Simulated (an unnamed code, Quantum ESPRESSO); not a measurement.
# 1T-NbSSe, 1 layer in an electric field, part 3 of 5

How does 1T-NbSSe, 1 layer respond to a gate-like field without added charge?

Quantum ESPRESSO 7.5; plane-wave DFT, LDA, GBRV ultrasoft pseudopotentials; geometry and cross-check by the unnamed code with PAW datasets.

So far. Step 3 (Ground state: no field): The run needed 12 iterations to bring the estimated error under 1e-09 Ry; the largest force on any atom, held or free, is 0.58 eV/Å. Step 4 (Electrostatic potential): The vacuum is flat to 0.1 meV/Å, so its level is well defined. Inside the slab the curve depends on the local part of the pseudopotentials; only the vacuum level has a meaning of its own.

**5. Band structure: no field**

The density is frozen and the levels are solved along a path.

f0.bands.in

```
&control
  prefix = 'f0.bands'
  outdir = './out'
  pseudo_dir = './pseudo'
  calculation = 'bands'
  tefield = .true.
  dipfield = .true.
/
&system
  ibrav = 0
  nat = 3
  ntyp = 3
  ecutwfc = 40
  ecutrho = 200
  occupations = 'smearing'
  smearing = 'fd'
  degauss = 0.004
  edir = 3
  emaxpos = 0.97
  eopreg = 0.04
  eamp = 0.0
  nbnd = 18
/
&electrons
  conv_thr = 1e-07
  mixing_beta = 0.4
  electron_maxstep = 120
  mixing_mode = 'local-TF'
/
ATOMIC_SPECIES
  Se  78.9710  se_lda_v1.uspp.F.UPF
  Nb  92.9064  nb_lda_v1.uspp.F.UPF
  S   32.0600  s_lda_v1.4.uspp.F.UPF
CELL_PARAMETERS angstrom
  3.43812168898801 0.00000000000000 0.00000000000000
  -1.71906084449401 2.97750072396588 -0.00000000000000
  0.00000000000000 0.00000000000000 20.46277376840000
ATOMIC_POSITIONS crystal
  Se  0.666666666667 0.333333333333 0.421952256277
  Nb  -0.000000000000 0.000000000000 0.505326077784
  S   0.333333333333 0.666666666667 0.578270090139
K_POINTS crystal_b
4
  0.0000000000 0.0000000000 0.0000000000 14
  0.5000000000 0.0000000000 0.0000000000 14
  0.3333333333 0.3333333333 0.0000000000 14
  0.0000000000 0.0000000000 0.0000000000 1
```

Command:

```console
$ cp -r out/f0.save out/f0.bands.save
$ cp out/f0.xml out/f0.bands.xml
$ OMP_NUM_THREADS=1 mpirun -n 4 pw.x -nk 4 -in f0.bands.in > f0.bands.out
```

The program printed:

```text
[banner, memory and clock lines left out]
Program PWSCF v.7.5 starts

          URL

     Presently no symmetry can be used with electric field

     Atomic positions and unit cell read from directory:
     ./out/f0.bands.save/

     G-vector sticks info

     bravais-lattice index     =            0
     lattice parameter (alat)  =       6.4971  a.u.
     unit-cell volume          =    1413.6250 (a.u.)^3
     number of atoms/cell      =            3
     number of atomic types    =            3
     number of electrons       =        25.00
     number of Kohn-Sham states=           18
     kinetic-energy cutoff     =      40.0000  Ry
     charge density cutoff     =     200.0000  Ry
     Exchange-correlation=  SLA  PZ   NOGX NOGC
                           (   1   1   0   0   0   0   0)

     celldm(1)=   6.497108  celldm(2)=   0.000000  celldm(3)=   0.000000
     celldm(4)=   0.000000  celldm(5)=   0.000000  celldm(6)=   0.000000

     crystal axes: (cart. coord. in units of alat)
               a(1) = (   1.000000   0.000000   0.000000 )
               a(2) = (  -0.500000   0.866025  -0.000000 )
               a(3) = (   0.000000   0.000000   5.951731 )

     reciprocal axes: (cart. coord. in units 2 pi/alat)
               b(1) = (  1.000000  0.577350 -0.000000 )
               b(2) = (  0.000000  1.154701  0.000000 )
               b(3) = ( -0.000000  0.000000  0.168018 )

     PseudoPot. # 1 for Se read from file:
     ./pseudo/se_lda_v1.uspp.F.UPF
     Pseudo is Ultrasoft + core correction, Zval =  6.0
     Generated by new atomic code, or converted to UPF format
     Using radial grid of  877 points,  6 beta functions with:
                l(1) =   0
                l(2) =   0
                l(3) =   1
                l(4) =   1
                l(5) =   2
                l(6) =   2
     Q(r) pseudized with  8 coefficients,  rinner =    1.300   1.300   1.300
                                                       1.300   1.300

     PseudoPot. # 2 for Nb read from file:
     ./pseudo/nb_lda_v1.uspp.F.UPF
     Pseudo is Ultrasoft + core correction, Zval = 13.0
     Generated by new atomic code, or converted to UPF format
     Using radial grid of  887 points,  6 beta functions with:
                l(1) =   0
                l(2) =   0
                l(3) =   1
                l(4) =   1
                l(5) =   2
                l(6) =   2
     Q(r) pseudized with  6 coefficients,  rinner =    1.000   1.000   1.000
                                                       1.000   1.000

     PseudoPot. # 3 for S  read from file:
     ./pseudo/s_lda_v1.4.uspp.F.UPF
     Pseudo is Ultrasoft + core correction, Zval =  6.0
     Generated by new atomic code, or converted to UPF format
     Using radial grid of  907 points,  6 beta functions with:
                l(1) =   0
                l(2) =   0
                l(3) =   1
                l(4) =   1
                l(5) =   2
                l(6) =   2
     Q(r) pseudized with  8 coefficients,  rinner =    1.300   1.300   1.300
                                                       1.300   1.300

     atomic species   valence    mass     pseudopotential
     Se                6.00    78.97100     Se( 1.00)
     Nb               13.00    92.90640     Nb( 1.00)
     S                 6.00    32.06000     S ( 1.00)

     No symmetry found

   Cartesian axes

     site n.     atom                  positions (alat units)
         1        Se     tau(   1) = (   0.5000000   0.2886751   2.5113461  )
         2        Nb     tau(   2) = (   0.0000000   0.0000000   3.0075646  )
         3        S      tau(   3) = (  -0.0000000   0.5773503   3.4417077  )

     number of k points=    43  Fermi-Dirac smearing, width (Ry)=  0.0040
                       cart. coord. in units 2pi/alat
        k(    1) = (   0.0000000   0.0000000   0.0000000), wk =   0.0465116
        k(    2) = (   0.0357143   0.0206197   0.0000000), wk =   0.0465116
        k(    3) = (   0.0714286   0.0412393   0.0000000), wk =   0.0465116
        k(    4) = (   0.1071429   0.0618590   0.0000000), wk =   0.0465116
        k(    5) = (   0.1428571   0.0824786   0.0000000), wk =   0.0465116
        k(    6) = (   0.1785714   0.1030983   0.0000000), wk =   0.0465116
        k(    7) = (   0.2142857   0.1237179   0.0000000), wk =   0.0465116
        k(    8) = (   0.2500000   0.1443376   0.0000000), wk =   0.0465116
        k(    9) = (   0.2857143   0.1649572   0.0000000), wk =   0.0465116
        k(   10) = (   0.3214286   0.1855769   0.0000000), wk =   0.0465116
        k(   11) = (   0.3571429   0.2061965   0.0000000), wk =   0.0465116
        k(   12) = (   0.3928571   0.2268162   0.0000000), wk =   0.0465116
        k(   13) = (   0.4285714   0.2474358   0.0000000), wk =   0.0465116
        k(   14) = (   0.4642857   0.2680555   0.0000000), wk =   0.0465116
        k(   15) = (   0.5000000   0.2886751   0.0000000), wk =   0.0465116
        k(   16) = (   0.4880952   0.3092948   0.0000000), wk =   0.0465116
        k(   17) = (   0.4761905   0.3299144   0.0000000), wk =   0.0465116
        k(   18) = (   0.4642857   0.3505341   0.0000000), wk =   0.0465116
        k(   19) = (   0.4523810   0.3711537   0.0000000), wk =   0.0465116
        k(   20) = (   0.4404762   0.3917734   0.0000000), wk =   0.0465116
        k(   21) = (   0.4285714   0.4123930   0.0000000), wk =   0.0465116
        k(   22) = (   0.4166667   0.4330127   0.0000000), wk =   0.0465116
        k(   23) = (   0.4047619   0.4536324   0.0000000), wk =   0.0465116
        k(   24) = (   0.3928571   0.4742520   0.0000000), wk =   0.0465116
        k(   25) = (   0.3809524   0.4948717   0.0000000), wk =   0.0465116
        k(   26) = (   0.3690476   0.5154913   0.0000000), wk =   0.0465116
        k(   27) = (   0.3571429   0.5361110   0.0000000), wk =   0.0465116
        k(   28) = (   0.3452381   0.5567306   0.0000000), wk =   0.0465116
        k(   29) = (   0.3333333   0.5773503   0.0000000), wk =   0.0465116
        k(   30) = (   0.3095238   0.5361110   0.0000000), wk =   0.0465116
        k(   31) = (   0.2857143   0.4948717   0.0000000), wk =   0.0465116
        k(   32) = (   0.2619048   0.4536324   0.0000000), wk =   0.0465116
        k(   33) = (   0.2380952   0.4123930   0.0000000), wk =   0.0465116
        k(   34) = (   0.2142857   0.3711537   0.0000000), wk =   0.0465116
        k(   35) = (   0.1904762   0.3299144   0.0000000), wk =   0.0465116
        k(   36) = (   0.1666667   0.2886751   0.0000000), wk =   0.0465116
        k(   37) = (   0.1428571   0.2474358   0.0000000), wk =   0.0465116
        k(   38) = (   0.1190476   0.2061965   0.0000000), wk =   0.0465116
[...]
2.7916   4.8371

          k = 0.3214 0.1856 0.0000 (  6043 PWs)   bands (ev):

   -56.4589 -32.7086 -32.5529 -32.5234 -14.0521 -13.5936  -5.8626  -5.2840
    -4.8020  -4.1423  -3.0438  -2.3678  -1.6178   0.5986   0.6877   2.6373
     2.8561   5.0723

          k = 0.3571 0.2062 0.0000 (  6040 PWs)   bands (ev):

   -56.4566 -32.7346 -32.5589 -32.5176 -13.9463 -13.5029  -6.1021  -5.4258
    -4.6548  -4.1912  -3.2238  -2.3446  -1.7087   0.6644   0.8680   2.9173
     2.9518   4.9514

          k = 0.3929 0.2268 0.0000 (  6018 PWs)   bands (ev):

   -56.4547 -32.7563 -32.5640 -32.5127 -13.8741 -13.4023  -6.3697  -5.4438
    -4.5902  -4.2388  -3.3333  -2.3150  -1.7805   0.7257   1.0539   2.9687
     3.2410   4.6691

          k = 0.4286 0.2474 0.0000 (  5994 PWs)   bands (ev):

   -56.4532 -32.7725 -32.5677 -32.5091 -13.8297 -13.3104  -6.5926  -5.3956
    -4.6334  -4.2776  -3.3499  -2.2884  -1.8359   0.7780   1.2262   3.0069
     3.4421   4.4386

          k = 0.4643 0.2681 0.0000 (  5980 PWs)   bands (ev):

   -56.4523 -32.7825 -32.5700 -32.5068 -13.8058 -13.2466  -6.7367  -5.3225
    -4.7302  -4.3027  -3.3196  -2.2707  -1.8728   0.8141   1.3549   3.0301
     3.5130   4.3085

          k = 0.5000 0.2887 0.0000 (  5978 PWs)   bands (ev):

   -56.4520 -32.7859 -32.5708 -32.5061 -13.7983 -13.2238  -6.7863  -5.2824
    -4.7833  -4.3114  -3.3017  -2.2645  -1.8861   0.8270   1.4038   3.0378
     3.5165   4.2687

          k = 0.4881 0.3093 0.0000 (  5972 PWs)   bands (ev):

   -56.4520 -32.7854 -32.5718 -32.5060 -13.7951 -13.2244  -6.7789  -5.2857
    -4.7793  -4.3153  -3.2994  -2.3718  -1.7926   0.8239   1.3961   3.0040
     3.5223   4.3005

          k = 0.4762 0.3299 0.0000 (  5982 PWs)   bands (ev):

   -56.4519 -32.7839 -32.5748 -32.5057 -13.7856 -13.2260  -6.7567  -5.2957
    -4.7672  -4.3256  -3.2941  -2.5791  -1.6253   0.8154   1.3730   2.9151
     3.5349   4.3888

          k = 0.4643 0.3505 0.0000 (  5994 PWs)   bands (ev):

   -56.4517 -32.7814 -32.5797 -32.5054 -13.7701 -13.2287  -6.7198  -5.3126
    -4.7470  -4.3394  -3.2897  -2.8151  -1.4524   0.8035   1.3348   2.7958
     3.5469   4.5190

          k = 0.4524 0.3712 0.0000 (  6012 PWs)   bands (ev):

   -56.4515 -32.7779 -32.5864 -32.5048 -13.7491 -13.2325  -6.6688  -5.3364
    -4.7190  -4.3529  -3.2922  -3.0626  -1.2849   0.7905   1.2821   2.6670
     3.5530   4.6794

          k = 0.4405 0.3918 0.0000 (  6008 PWs)   bands (ev):

   -56.4512 -32.7735 -32.5948 -32.5042 -13.7230 -13.2374  -6.6040  -5.3666
    -4.6842  -4.3631  -3.3377  -3.2826  -1.1237   0.7776   1.2158   2.5441
     3.5497   4.8626

          k = 0.4286 0.4124 0.0000 (  6014 PWs)   bands (ev):

   -56.4509 -32.7682 -32.6045 -32.5035 -13.6927 -13.2434  -6.5261  -5.4016
    -4.6452  -4.3685  -3.5728  -3.3245  -0.9672   0.7638   1.1374   2.4392
     3.5339   5.0634

          k = 0.4167 0.4330 0.0000 (  6024 PWs)   bands (ev):

   -56.4506 -32.7621 -32.6154 -32.5027 -13.6592 -13.2505  -6.4358  -5.4395
    -4.6089  -4.3692  -3.8081  -3.3686  -0.8129   0.7461   1.0487   2.3619
     3.5033   5.2752

          k = 0.4048 0.4536 0.0000 (  6026 PWs)   bands (ev):

   -56.4503 -32.7551 -32.6272 -32.5019 -13.6238 -13.2584  -6.3340  -5.4778
    -4.5956  -4.3643  -4.0076  -3.4288  -0.6586   0.7200   0.9518   2.3198
     3.4560   5.4824

          k = 0.3929 0.4743 0.0000 (  6022 PWs)   bands (ev):

   -56.4500 -32.7475 -32.6397 -32.5011 -13.5879 -13.2670  -6.2218  -5.5139
    -4.6526  -4.3440  -4.1320  -3.5045  -0.5023   0.6818   0.8492   2.3174
     3.3908   5.6363

          k = 0.3810 0.4949 0.0000 (  6030 PWs)   bands (ev):

   -56.4497 -32.7391 -32.6524 -32.5004 -13.5534 -13.2757  -6.1005  -5.5457
    -4.7971  -4.2993  -4.1719  -3.5930  -0.3428   0.6305   0.7430   2.3546
     3.3074   5.7047

          k = 0.3690 0.5155 0.0000 (  6038 PWs)   bands (ev):

   -56.4494 -32.7302 -32.6651 -32.4997 -13.5225 -13.2837  -5.9719  -5.5708
    -4.9814  -4.2398  -4.1658  -3.6907  -0.1794   0.5682   0.6352   2.4272
     3.2065   5.7262

          k = 0.3571 0.5361 0.0000 (  6024 PWs)   bands (ev):

   -56.4492 -32.7209 -32.6775 -32.4992 -13.4979 -13.2900  -5.8401  -5.5862
    -5.1689  -4.1781  -4.1378  -3.7928  -0.0126   0.4989   0.5277   2.5274
     3.0913   5.7279

          k = 0.3452 0.5567 0.0000 (  6012 PWs)   bands (ev):

   -56.4491 -32.7113 -32.6890 -32.4989 -13.4822 -13.2936  -5.7206  -5.5796
    -5.3416  -4.1336  -4.0898  -3.8903   0.1555   0.4196   0.4308   2.6425
     2.9698   5.7238

          k = 0.3333 0.5774 0.0000 (  6024 PWs)   bands (ev):

   -56.4490 -32.7039 -32.6971 -32.4988 -13.4769 -13.2944  -5.6730  -5.5262
    -5.4588  -4.1142  -4.0555  -3.9452   0.2879   0.3465   0.3683   2.7210
     2.8898   5.7214

          k = 0.3095 0.5361 0.0000 (  6018 PWs)   bands (ev):

   -56.4492 -32.7189 -32.6790 -32.4993 -13.4950 -13.2968  -5.8019  -5.5889
    -5.2015  -4.2300  -4.0573  -3.8217   0.1133   0.2346   0.6650   2.5057
     3.1060   5.7344

          k = 0.2857 0.4949 0.0000 (  6010 PWs)   bands (ev):

   -56.4499 -32.7303 -32.6575 -32.5011 -13.5397 -13.3190  -5.9357  -5.5680
    -4.9051  -4.3489  -4.0862  -3.6402  -0.0679   0.1394   0.9482   2.2545
     3.3470   5.7737

          k = 0.2619 0.4536 0.0000 (  6041 PWs)   bands (ev):

   -56.4512 -32.7341 -32.6360 -32.5042 -13.6044 -13.3725  -5.9589  -5.5433
    -4.6724  -4.3347  -4.1765  -3.4362  -0.2402   0.0684   1.1374   2.0702
     3.4838   5.8262

          k = 0.2381 0.4124 0.0000 (  6021 PWs)   bands (ev):

   -56.4530 -32.7295 -32.6152 -32.5086 -13.6928 -13.4508  -5.8685  -5.5267
    -4.5764  -4.3011  -4.1323  -3.2144  -0.4080   0.0077   1.2129   1.9614
     3.4695   5.8412

          k = 0.2143 0.3712 0.0000 (  6029 PWs)   bands (ev):

   -56.4553 -32.7166 -32.5956 -32.5144 -13.8151 -13.5354  -5.6987  -5.4830
    -4.6636  -4.2793  -3.8835  -2.9838  -0.5645  -0.0537   1.1975   1.9048
     3.3085   5.6504

          k = 0.1905 0.3299 0.0000 (  6053 PWs)   bands (ev):

   -56.4580 -32.6962 -32.5776 -32.5211 -13.9730 -13.6112  -5.5805  -5.2800
    -4.8845  -4.1145  -3.6481  -2.7609  -0.6910  -0.1126   1.0962   1.9117
     3.0449   5.2779

          k = 0.1667 0.2887 0.0000 (  6065 PWs)   bands (ev):

   -56.4611 -32.6697 -32.5614 -32.5286 -14.1541 -13.6760  -5.5050  -5.1795
    -4.8888  -3.9217  -3.4240  -2.5698  -0.7692  -0.1524   0.9155   1.9973
     2.7331   4.8903

          k = 0.1429 0.2474 0.0000 (  6065 PWs)   bands (ev):

   -56.4642 -32.6391 -32.5478 -32.5359 -14.3418 -13.7320  -5.4415  -5.3867
    -4.5167  -3.7292  -3.1801  -2.4361  -0.7994  -0.1553   0.6914   2.1386
     2.4278   4.5329

          k = 0.1190 0.2062 0.0000 (  6077 PWs)   bands (ev):

   -56.4673 -32.6068 -32.5456 -32.5338 -14.5219 -13.7808  -5.6807  -5.2421
    -4.2421  -3.4503  -2.9164  -2.3612  -0.8006  -0.1288   0.4556   2.1909
     2.3044   4.2173

          k = 0.0952 0.1650 0.0000 (  6077 PWs)   bands (ev):

   -56.4702 -32.5755 -32.5522 -32.5245 -14.6831 -13.8222  -5.9013  -5.0449
    -4.1548  -3.0092  -2.7321  -2.2544  -0.7919  -0.1292   0.2230   2.0940
     2.4685   3.9461

          k = 0.0714 0.1237 0.0000 (  6081 PWs)   bands (ev):

   -56.4727 -32.5585 -32.5475 -32.5170 -14.8170 -13.8557  -6.0843  -4.8118
    -4.1650  -2.8100  -2.4364  -1.9900  -0.7823  -0.2234  -0.0051   2.1798
     2.6091   3.7176

          k = 0.0476 0.0825 0.0000 (  6129 PWs)   bands (ev):

   -56.4746 -32.5631 -32.5259 -32.5116 -14.9170 -13.8805  -6.2210  -4.5627
    -4.2002  -2.9684  -1.8955  -1.6522  -0.7778  -0.4177  -0.2413   2.4074
     2.7103   3.5316

          k = 0.0238 0.0412 0.0000 (  6121 PWs)   bands (ev):

   -56.4757 -32.5660 -32.5120 -32.5083 -14.9789 -13.8958  -6.3055  -4.3410
    -4.2297  -3.1515  -1.3901  -1.3081  -0.7957  -0.6762  -0.4960   2.6621
     2.7659   3.3998

          k = 0.0000 0.0000 0.0000 (  6125 PWs)   bands (ev):

   -56.4761 -32.5670 -32.5073 -32.5073 -14.9998 -13.9010  -6.3340  -4.2408
    -4.2408  -3.2407  -1.0134  -1.0134  -0.9424  -0.9424  -0.6394   2.7820
     2.7820   3.3494

     XML data file, pseudopotentials, collected wavefunctions

[key lines of the parts left out:]
Dipole field         -0.0004 Ry au,
```

Hardware: 4 MPI ranks of Intel Xeon 6975P-C (Granite Rapids), shared host.

Band numbers count within the set of bands kept for display. Electronic bands along the path, in eV, zero at the Fermi level; # counts the bands kept:

```tsv
point	#3	#4	#5	#6	#7	#8	#9	#10
Γ	-3.31	-2.31	-0.09	-0.09	-0.01	-0.01	0.29	3.71
halfway	-3.52	-3.15	-1.77	-1.41	-0.43	1.31	1.37	3.03
M	-3.85	-3.38	-2.37	-1.34	-0.96	1.76	2.33	3.97
halfway	-3.68	-3.44	-2.88	-2.44	0.12	1.67	1.98	3.29
K	-4.53	-3.19	-3.13	-3.02	1.22	1.27	1.30	3.65
halfway	-3.96	-2.99	-2.50	-1.64	0.16	0.78	1.84	2.93
Γ	-3.31	-2.31	-0.09	-0.09	-0.01	-0.01	0.29	3.71
```

**6. Ground state: field 0.1 V/Å**

eamp is the field in Hartree atomic units (1 a.u. = 51.42 V/Å). With dipfield on, it is the field in the vacuum beside an isolated sheet. The run starts from the density of the one before.

f1.in

```
&control
  prefix = 'f1'
  outdir = './out'
  pseudo_dir = './pseudo'
  calculation = 'scf'
  tprnfor = .true.
  tefield = .true.
  dipfield = .true.
/
&system
  ibrav = 0
  nat = 3
  ntyp = 3
  ecutwfc = 40
  ecutrho = 200
  occupations = 'smearing'
  smearing = 'fd'
  degauss = 0.004
  edir = 3
  emaxpos = 0.97
  eopreg = 0.04
  eamp = 0.00194469
/
&electrons
  conv_thr = 1e-09
  mixing_beta = 0.4
  electron_maxstep = 120
  mixing_mode = 'plain'
  startingpot = 'file'
/
ATOMIC_SPECIES
  Se  78.9710  se_lda_v1.uspp.F.UPF
  Nb  92.9064  nb_lda_v1.uspp.F.UPF
  S   32.0600  s_lda_v1.4.uspp.F.UPF
CELL_PARAMETERS angstrom
  3.43812168898801 0.00000000000000 0.00000000000000
  -1.71906084449401 2.97750072396588 -0.00000000000000
  0.00000000000000 0.00000000000000 20.46277376840000
ATOMIC_POSITIONS crystal
  Se  0.666666666667 0.333333333333 0.421952256277
  Nb  -0.000000000000 0.000000000000 0.505326077784
  S   0.333333333333 0.666666666667 0.578270090139
K_POINTS automatic
  12 12 1 0 0 0
```

Command:

```console
$ cp -r out/f0.save out/f1.save
$ OMP_NUM_THREADS=1 mpirun -n 4 pw.x -nk 4 -in f1.in > f1.out
```

The program printed:

```text
[banner, memory and clock lines left out]
Program PWSCF v.7.5 starts
[...]
number of electrons       =        25.00
     number of Kohn-Sham states=           17
     kinetic-energy cutoff     =      40.0000  Ry
     charge density cutoff     =     200.0000  Ry
[...]
number of k points=    74  Fermi-Dirac smearing, width (Ry)=  0.0040
[...]
Dense  grid:    67717 G-vectors     FFT dimensions: (  30,  30, 180)
[...]
The initial density is read from file :
[...]
negative rho (up, down):  2.901E-03 0.000E+00
[...]
Starting wfcs are   21 randomized atomic wfcs
[...]
negative rho (up, down):  2.898E-03 0.000E+00
[...]
estimated scf accuracy    <       0.01091150 Ry
[...]
negative rho (up, down):  2.902E-03 0.000E+00
[...]
estimated scf accuracy    <       0.14642647 Ry
[...]
negative rho (up, down):  2.900E-03 0.000E+00
[...]
estimated scf accuracy    <       0.00030504 Ry
[...]
negative rho (up, down):  2.900E-03 0.000E+00
[...]
estimated scf accuracy    <       0.00000545 Ry
[...]
negative rho (up, down):  2.899E-03 0.000E+00
[...]
estimated scf accuracy    <       0.00000099 Ry
[...]
negative rho (up, down):  2.899E-03 0.000E+00
[...]
estimated scf accuracy    <       0.00000009 Ry
[...]
negative rho (up, down):  2.899E-03 0.000E+00
[...]
estimated scf accuracy    <          3.6E-09 Ry
[...]
negative rho (up, down):  2.899E-03 0.000E+00
[...]
estimated scf accuracy    <          1.5E-09 Ry
[...]
negative rho (up, down):  2.899E-03 0.000E+00
[...]
Computed dipole along edir(3) :
        Dipole                0.0146 Ry au,          0.0371 Debye
        Dipole field          0.0001 Ry au,
        E field amplitude [Ha a.u.]:  1.9447E-03
        Potential amp.        0.1348 Ry
        Total length         37.1223 bohr
[...]
the Fermi energy is    -0.9175 ev
!    total energy              =    -185.56846000 Ry
     estimated scf accuracy    <          1.9E-10 Ry
     smearing contrib. (-TS)   =      -0.00140311 Ry
     internal energy E=F+TS    =    -185.56705689 Ry
[...]
one-electron contribution =    -897.51793972 Ry
     hartree contribution      =     449.02218134 Ry
     xc contribution           =     -55.95463511 Ry
     ewald contribution        =     318.88339142 Ry
     electric field correction =      -0.00005482 Ry
     convergence has been achieved in   9 iterations
     negative rho (up, down):  2.899E-03 0.000E+00
[...]
Total force =     0.031568     Total SCF correction =     0.000076
[...]
```

Read from the output:

| Property | Result |
| --- | --- |
| free energy | -2524.7875 eV |
| energy at zero smearing | -2524.7780 eV |
| Fermi energy | -0.9175 eV |
| dipole along the normal | 0.007724 e·Å |

The dipole goes from -0.0220 to 0.0077 e Å, 0.2975 e Å per V/Å.

**7. Potential by pp.x**

f1.pot.in

```
&inputpp
  prefix = 'f1'
  outdir = './out'
  filplot = 'f1.pot.dat'
  plot_num = 11
/
```

Command:

```console
$ OMP_NUM_THREADS=1 mpirun -n 4 pp.x -in f1.pot.in > f1.pot.out
```

Hardware: 4 MPI ranks.

Numbers from this step:

* slope of the potential above: 0.1000 eV/Å
* upper vacuum line continued to the top atoms, over the Fermi level: 5.432 eV
* slope of the potential below: 0.09997 eV/Å
* lower vacuum line continued to the bottom atoms, over the Fermi level: 5.248 eV

The slope in the vacuum is 0.100 eV/Å for an applied 0.10 V/Å, as it should be.

(Part 3 of 5 ends here.)

[Logs are printed without paths, hosts, clocks, repeated set-up lines and the standing remarks that a program may print on its own settings, such as how far it seeks lower states.]

[Hosts, paths, dates, database ids (printed as entryN), source tags and the programs' standing remarks are cut or masked in the printed files.]

[Maps of the electrostatic potential energy from the unnamed code leave out the sawtooth potential of an applied field or a dipole correction, so their vacuum need not be flat; planar profiles and work functions include it.]
